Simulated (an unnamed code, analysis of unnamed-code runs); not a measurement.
# MnAl2O4 (Fd-3m): a line between two O sites for an added hole

Question: does an added hole stay on the O atom where it is started in MnAl2O4 (Fd-3m), and if so, how high is the barrier for a hop to another O site nearby? Model: a cell of 56 host atoms.

Program: the unnamed code. Level of theory: plane-wave PAW DFT, PBEsol+U; relaxation of all atoms of a supercell at fixed charge in a uniform background; PAW set soft_1. Results are calculated unless marked as measured.

## (1) Starting point

The cell holds 56 atoms: 8 Mn, 16 Al and 32 O. Cell: a = 8.222 Å, b = 8.222 Å, c = 8.222 Å, α = 90.0°, β = 90.0°, γ = 90.0°. It derives from MnAl2O4 (space group Fd-3m). Nearest the centre at fractional (0.500, 0.391, 0.500): O47 at 1.26 Å, O25 at 1.26 Å, Al9 at 1.46 Å, Al15 at 1.46 Å, O34 at 2.19 Å, O40 at 2.19 Å, Al22 at 2.41 Å, Al20 at 2.41 Å.

Hubbard terms: Mn d 4.5 eV, O p 6.0 eV. They were chosen, not fitted, to curb self-interaction in the shells named, the trial site's among them. The two sites are O25 and O47. The cell's shortest repeat is 8.2 Å. The host's moments were started antiferromagnetic in the unit cell, high spin.

## (2) The cell without the carrier

The neutral cell is relaxed first, from small random displacements, so that bond lengths and moments with the carrier can be set beside those of a relaxed cell without it.

Input file neutral.relax/input.yaml:

```yaml
crystal:
  lattice:
    - [8.2222677, 0.0, 0.0]
    - [0.0, 8.2222677, 0.0]
    - [0.0, 0.0, 8.2222677]
  atoms:
    - { symbol: Mn, position: [0.25, 0.25, 0.25], spin: 5.0 }
    - { symbol: Mn, position: [0.25, 0.75, 0.75], spin: 5.0 }
    - { symbol: Mn, position: [0.75, 0.25, 0.75], spin: 5.0 }
    - { symbol: Mn, position: [0.75, 0.75, 0.25], spin: 5.0 }
    - { symbol: Mn, position: [0.0, 0.0, 0.0], spin: -5.0 }
    - { symbol: Mn, position: [0.0, 0.5, 0.5], spin: -5.0 }
    - { symbol: Mn, position: [0.5, 0.0, 0.5], spin: -5.0 }
    - { symbol: Mn, position: [0.5, 0.5, 0.0], spin: -5.0 }
    - { symbol: Al, position: [0.375, 0.375, 0.625] }
    - { symbol: Al, position: [0.375, 0.875, 0.125] }
    - { symbol: Al, position: [0.875, 0.375, 0.125] }
    - { symbol: Al, position: [0.875, 0.875, 0.625] }
    - { symbol: Al, position: [0.125, 0.375, 0.875] }
    - { symbol: Al, position: [0.125, 0.875, 0.375] }
    - { symbol: Al, position: [0.625, 0.375, 0.375] }
    - { symbol: Al, position: [0.625, 0.875, 0.875] }
    - { symbol: Al, position: [0.125, 0.125, 0.625] }
    - { symbol: Al, position: [0.125, 0.625, 0.125] }
    - { symbol: Al, position: [0.625, 0.125, 0.125] }
    - { symbol: Al, position: [0.625, 0.625, 0.625] }
    - { symbol: Al, position: [0.375, 0.125, 0.875] }
    - { symbol: Al, position: [0.375, 0.625, 0.375] }
    - { symbol: Al, position: [0.875, 0.125, 0.375] }
    - { symbol: Al, position: [0.875, 0.625, 0.875] }
    - { symbol: O, position: [0.391456, 0.391456, 0.391456] }
    - { symbol: O, position: [0.391456, 0.891456, 0.891456] }
    - { symbol: O, position: [0.891456, 0.391456, 0.891456] }
    - { symbol: O, position: [0.891456, 0.891456, 0.391456] }
    - { symbol: O, position: [0.141456, 0.358544, 0.641456] }
    - { symbol: O, position: [0.141456, 0.858544, 0.141456] }
    - { symbol: O, position: [0.641456, 0.358544, 0.141456] }
    - { symbol: O, position: [0.641456, 0.858544, 0.641456] }
    - { symbol: O, position: [0.391456, 0.108544, 0.108544] }
    - { symbol: O, position: [0.391456, 0.608544, 0.608544] }
    - { symbol: O, position: [0.891456, 0.108544, 0.608544] }
    - { symbol: O, position: [0.891456, 0.608544, 0.108544] }
    - { symbol: O, position: [0.108544, 0.108544, 0.391456] }
    - { symbol: O, position: [0.108544, 0.608544, 0.891456] }
    - { symbol: O, position: [0.608544, 0.108544, 0.891456] }
    - { symbol: O, position: [0.608544, 0.608544, 0.391456] }
    - { symbol: O, position: [0.358544, 0.358544, 0.858544] }
    - { symbol: O, position: [0.358544, 0.858544, 0.358544] }
    - { symbol: O, position: [0.858544, 0.358544, 0.358544] }
    - { symbol: O, position: [0.858544, 0.858544, 0.858544] }
    - { symbol: O, position: [0.108544, 0.391456, 0.108544] }
    - { symbol: O, position: [0.108544, 0.891456, 0.608544] }
    - { symbol: O, position: [0.608544, 0.391456, 0.608544] }
    - { symbol: O, position: [0.608544, 0.891456, 0.108544] }
    - { symbol: O, position: [0.141456, 0.141456, 0.858544] }
    - { symbol: O, position: [0.141456, 0.641456, 0.358544] }
    - { symbol: O, position: [0.641456, 0.141456, 0.358544] }
    - { symbol: O, position: [0.641456, 0.641456, 0.858544] }
    - { symbol: O, position: [0.358544, 0.141456, 0.641456] }
    - { symbol: O, position: [0.358544, 0.641456, 0.141456] }
    - { symbol: O, position: [0.858544, 0.141456, 0.141456] }
    - { symbol: O, position: [0.858544, 0.641456, 0.641456] }
basis:
  ecutwfc: 420
  xc_grid: 2
hamiltonian:
  xc: pbesol
  hubbard:
    sites: [{ species: Mn, l: d, u_eff: 4.5 }, { species: O, l: p, u_eff: 6.0 }]
    projectors: ortho-atomic
  pseudopotentials: { kind: paw, paw: { folder: soft_1 }, xc_functional: pbe }
kpoints:
  mp_grid: { grid: [1, 1, 1] }
magnetization:
  spin_polarized: true
  initial_magnetization: 0
  spin_locking: { lock_magnetization: hard }
scf:
  occupations: { method: fermi_dirac, width: 0.01 }
  max_iter: 120
  lower_state_search: "off"
output:
  forces: true
relax:
  f_tol: 0.02
  max_steps: 70
  random_displacement: { amplitude: 0.04, seed: 8199 }
checkpoint:
  write: "../neutral.relax.run"
  compress: false
  write_wavefunctions: true
  write_every: 100000
```

Launch:

```sh
> dft run input.yaml --threads 4 --pin off --max-ram 9420MiB --backend cpu --events-out ev --progress --plain --runs-dir out
```

Numbers of over 12 decimals in the logs are rounded to 6 here.

Log:

```text
[... repeated set-up lines and file paths are left out, and long positions are rounded to six places ...]
Engine: dft, x86_64-unknown-linux-gnu
Pseudopotentials: kind: paw
Pseudopotential: Mn, paw, valence charge 15, recommended cutoff 420 eV (normal), soft_1/Mn.paw
Pseudopotential: Al, paw, valence charge 3, recommended cutoff 420 eV (normal), soft_1/Al.paw
Pseudopotential: O, paw, valence charge 6, recommended cutoff 420 eV (normal), soft_1/O.paw
Functional definition: PBEsol
  exchange = pbesol_x
  correlation = pbesol_c
Crystal: 56 atoms, lattice volume = 555.872 Å³
Basis set: ecut = 420 eV, 10827 PW (Γ), exchange–correlation on 120×120×120 points (8 copies of the dense FFT grid, shifted against one another)
Bands: 236, of which v1, the nominal top of the filled ones, is band 180 counted from 1 (179 counted from 0)
Symmetry: 1 space group operations
k-points: 1
Non-local potential: Mn, projectors of the file, l = 0: 3, l = 1: 2, l = 2: 3, l = 3: 1
Non-local potential: Al, projectors of the file, l = 0: 2, l = 1: 2, l = 2: 1
Non-local potential: O, projectors of the file, l = 0: 2, l = 1: 2, l = 2: 1
PAW form: soft (Blöchl's): semilocal exchange-correlation on the pseudo side does not see the compensation charge
PAW frozen core: Mn, regenerated for the run's functional, and the local potential with it (the file was generated under x = pbe(κ = 0.804, μ = 0.219515), c = pbe(β = 0.066725))
PAW frozen core: Al, regenerated for the run's functional, and the local potential with it (the file was generated under x = pbe(κ = 0.804, μ = 0.219515), c = pbe(β = 0.066725))
[...]
atom  40  O     -0.00497578    -0.00352193     0.00106622
  [... 6 atoms left out ...]
  atom  47  O     -0.00493949     0.00118175    -0.00181632
  [... 3 atoms left out ...]
  atom  51  O      0.00025271     0.00085683    -0.00349635
  [... 1 atom left out ...]
  atom  53  O     -0.00232079     0.00279681     0.00088305
[...]
max |Σ_I F_I| component: 9.29e-5 eV/Å
--- Band table (eV) ---
  k-point 0 ↑: bands = ["-71.4633", "-71.4620", "-71.4616", "-71.4611", [... 228 left out ...] "18.7981", "18.8609", "18.8614", "18.9959"]
  k-point 0 ↓: bands = ["-71.4627", "-71.4621", "-71.4617", "-71.4608", [... 228 left out ...] "18.7981", "18.8610", "18.8613", "18.9959"]
Occupation matrices written to <dir>
--- Relaxed structure (4 steps of the walk, 4 accepted, 0 SCFs on fresh bases) ---
  F+E_penalty+E_count = -57283.31723129 eV   max|allowed force component| = 7.887e-3 eV/Å
  atoms:
    - { symbol: Mn, position: [0.249900, 0.250183, 0.250223] }
    - { symbol: Mn, position: [0.249920, 0.750190, 0.750075] }
[...]
- { symbol: Al, position: [0.374945, 0.375162, 0.625200] }
[...]
- { symbol: Al, position: [0.624976, 0.375113, 0.375182] }
[...]
- { symbol: Al, position: [0.625032, 0.625138, 0.625130] }
    [... 1 atom left out ...]
    - { symbol: Al, position: [0.375010, 0.625139, 0.375225] }
[...]
- { symbol: O, position: [0.392485, 0.392644, 0.392663] }
[...]
- { symbol: O, position: [0.392448, 0.607656, 0.607719] }
    [... 5 atoms left out ...]
    - { symbol: O, position: [0.607524, 0.607703, 0.392693] }
    [... 6 atoms left out ...]
    - { symbol: O, position: [0.607523, 0.392658, 0.607689] }
    [... 3 atoms left out ...]
    - { symbol: O, position: [0.642472, 0.142648, 0.357682] }
    [... 1 atom left out ...]
    - { symbol: O, position: [0.357456, 0.142669, 0.642663] }
    [... 3 atoms left out ...]
[key lines of the parts left out:]
SCF converged after 4 iterations
Magnetization: 0.0000 μB (180.0000 up, 180.0000 down)
Free energy (F): -57283.317231 eV
Fermi energy:    9.586186 (↑ 9.586143, ↓ 9.586229) eV
```

The job ended after 21 s (4 threads of AMD EPYC 7B13 (Zen 3), shared host; peak memory 1.1 GiB; 76 s of CPU time).

The largest displacement from an ideal site is 0.015 Å.

(Part 1 of 3 ends here.)

[Logs are printed without paths, hosts, clocks, repeated set-up lines and the standing remarks that a program may print on its own settings, such as how far it seeks lower states.]

[Hosts, paths, dates, database ids (printed as entryN), source tags and the programs' standing remarks are cut or masked in the printed files.]
